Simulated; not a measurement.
# 2H-TaSe2 bilayer, AA: dipole of the cell against applied field, fitted and tested on a withheld row

System: 2H-TaSe2 bilayer, AA, 4 Se and 2 Ta in the cell. Cell as run: a = 3.430, b = 3.430, c = 28.201 Å, angles 90.0, 90.0, 120.0°, 6 atoms. From the study “2H-TaSe2 bilayer (AA) in a perpendicular field”.

Method: plane-wave DFT, PBE-D3(BJ), built-in PAW; response to a field along the normal, atoms held. The program's warnings: xc potential rough in thin density. There is no gap over 0.03 eV, with or without the field. The first relaxation ran with spin and lost its moment, and the later runs have none; other magnetic states were not tried. Spin-orbit coupling is left out, which matters for the bands of elements this heavy.

The table, with one value held back:

| applied field (V/Å) | dipole of the cell (e·Å) |
| --- | --- |
| -0.25 | -0.1746 |
| -0.03 | -0.0209 |
| 0 | 0.0000 |
| 0.03 | 0.0209 |
| 0.15 | 0.1047 |
| 0.25 | ? |

What dipole of the cell should the row at applied field = 0.25 V/Å hold? Fit a suitable law to the other rows.

**Law.** In a weak field the induced dipole is proportional to the field, so the points should lie on a straight line whose intercept is the permanent dipole. In symbols, p = c0 + c1 F, with dipole of the cell in e·Å.

**Fit.** Least squares on 5 rows: the means are -0.02 for F and -0.01398 for the value; the sums about the means are Sxx = 0.0848 and Sxy = 0.059211. So c1 = Sxy/Sxx = 0.698243 and c0 = -0.01398 − c1 × (-0.02) = -1.5142e-5.

| applied field (V/Å) | computed | fit | computed − fit |
| --- | --- | --- | --- |
| -0.25 | -0.1746 | -0.17458 | -0.00002 |
| -0.03 | -0.0209 | -0.02096 | 0.00006 |
| 0 | 0.0000 | -0.00002 | 0.00002 |
| 0.03 | 0.0209 | 0.02093 | -0.00003 |
| 0.15 | 0.1047 | 0.10472 | -0.00002 |

The slope, 0.698 e Å²/V, is the response of the cell; times 14.40 eV Å it is a polarisability volume α of 10.1 Å³. Over the cell's area of 10.19 Å², 4πα/A = 12.4 Å, which in a slab model is d (1 − 1/ε).

**Prediction.** At applied field = 0.25 V/Å the law predicts 0.17455 e·Å. The computed value is 0.1746 e·Å, within one unit of its last digit of the prediction. The row lies beyond the fitted rows, so this is an extrapolation. The miss is of the size of the rounding of the printed values.

Wall times in the study that this comes from, which may hold more runs than are used here (PBE-D3(BJ), TaSe2, 6 atoms, k-mesh 18×18×1, cutoff 420 eV), all on 4 threads of Intel Xeon Platinum 8488C (Sapphire Rapids), shared host:

| run | runs | wall time |
| --- | --- | --- |
| SCF, bands and DOS | 2 | 27 to 30 s each |
| SCF and bands | 4 | 17 to 18 s each |

[Hosts, paths, dates, database ids (printed as entryN), source tags and the programs' standing remarks are cut or masked in the printed files.]

[Maps of the electrostatic potential energy from the program leave out the sawtooth potential of an applied field or a dipole correction, so their vacuum need not be flat; planar profiles and work functions include it.]
